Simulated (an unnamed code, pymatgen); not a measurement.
# Powder pattern of Cd3Mo

Space group Pm-3m (no. 221), a = 4.2455 Å.

| site | atom | x | y | z |
| --- | --- | --- | --- | --- |
| 3c | Cd | 1/2 | 1/2 | 0 |
| 1a | Mo | 0 | 0 | 0 |

A made-up structure: cell and coordinates come from a PBE relaxation of a made-up starting structure.

Give the powder pattern for X-rays of λ = 0.3542 Å, 2θ from 2° to 25° (lines of intensity 2 or more; isotropic B of 0.49 Å² (Cd) and 0.68 Å² (Mo)).

| 2θ (°) | d (Å) | I | hkl |
| --- | --- | --- | --- |
| 8.287 | 2.4512 | 100.0 | 111 |
| 9.571 | 2.1228 | 50.0 | 200 |
| 13.552 | 1.5010 | 34.2 | 220 |
| 15.905 | 1.2801 | 39.9 | 311 |
| 16.617 | 1.2256 | 11.4 | 222 |
| 19.210 | 1.0614 | 5.1 | 400 |
| 20.953 | 0.9740 | 14.5 | 331 |
| 21.503 | 0.9493 | 13.1 | 420 |
| 23.584 | 0.8666 | 9.0 | 422 |

The strongest lines are 111 at 8.29°, 200 at 9.57° and 311 at 15.90°. These are simulated lines (pymatgen; kinematic powder X-ray diffraction, neutral independent atoms without anomalous dispersion, Lorentz-polarisation factor of an unpolarised beam without monochromator).

Intensity goes as |F|² × multiplicity × Lorentz-polarisation factor, with F = Σ f exp(−B s²) × Σ exp 2πi(hx + ky + lz) over the elements, s = sin θ/λ (f in electrons):

| hkl | s (Å⁻¹) | Cd: f·T × phase sum | Mo: f·T × phase sum | abs F | m | LP | I |
| --- | --- | --- | --- | --- | --- | --- | --- |
| 111 | 0.204 | 37.93 × (3.00) | 32.08 × (1.00) | 145.9 | 8 | 380.1 | 100.0 |
| 200 | 0.236 | 35.86 × (3.00) | 30.19 × (1.00) | 137.8 | 6 | 284.4 | 50.0 |
| 311 | 0.391 | 26.80 × (3.00) | 22.56 × (1.00) | 103.0 | 24 | 101.5 | 39.9 |

For 111, |F| is 100 % of what all atoms in phase would give; for 311 it is 100 %.

Wall times of the underlying runs (Cd3Mo), all on 4 threads of Arm Neoverse V1, shared host:

| program | run | level | atoms | k-mesh | cutoff | wall time |
| --- | --- | --- | --- | --- | --- | --- |
| pymatgen | X-ray powder pattern | – | – | – | – | 1.6 s |
| unnamed code | cell relaxation | PBE | 4 | 6×6×6 | 420 eV | 5.4 s |

[A formula made up here can match a known compound.]
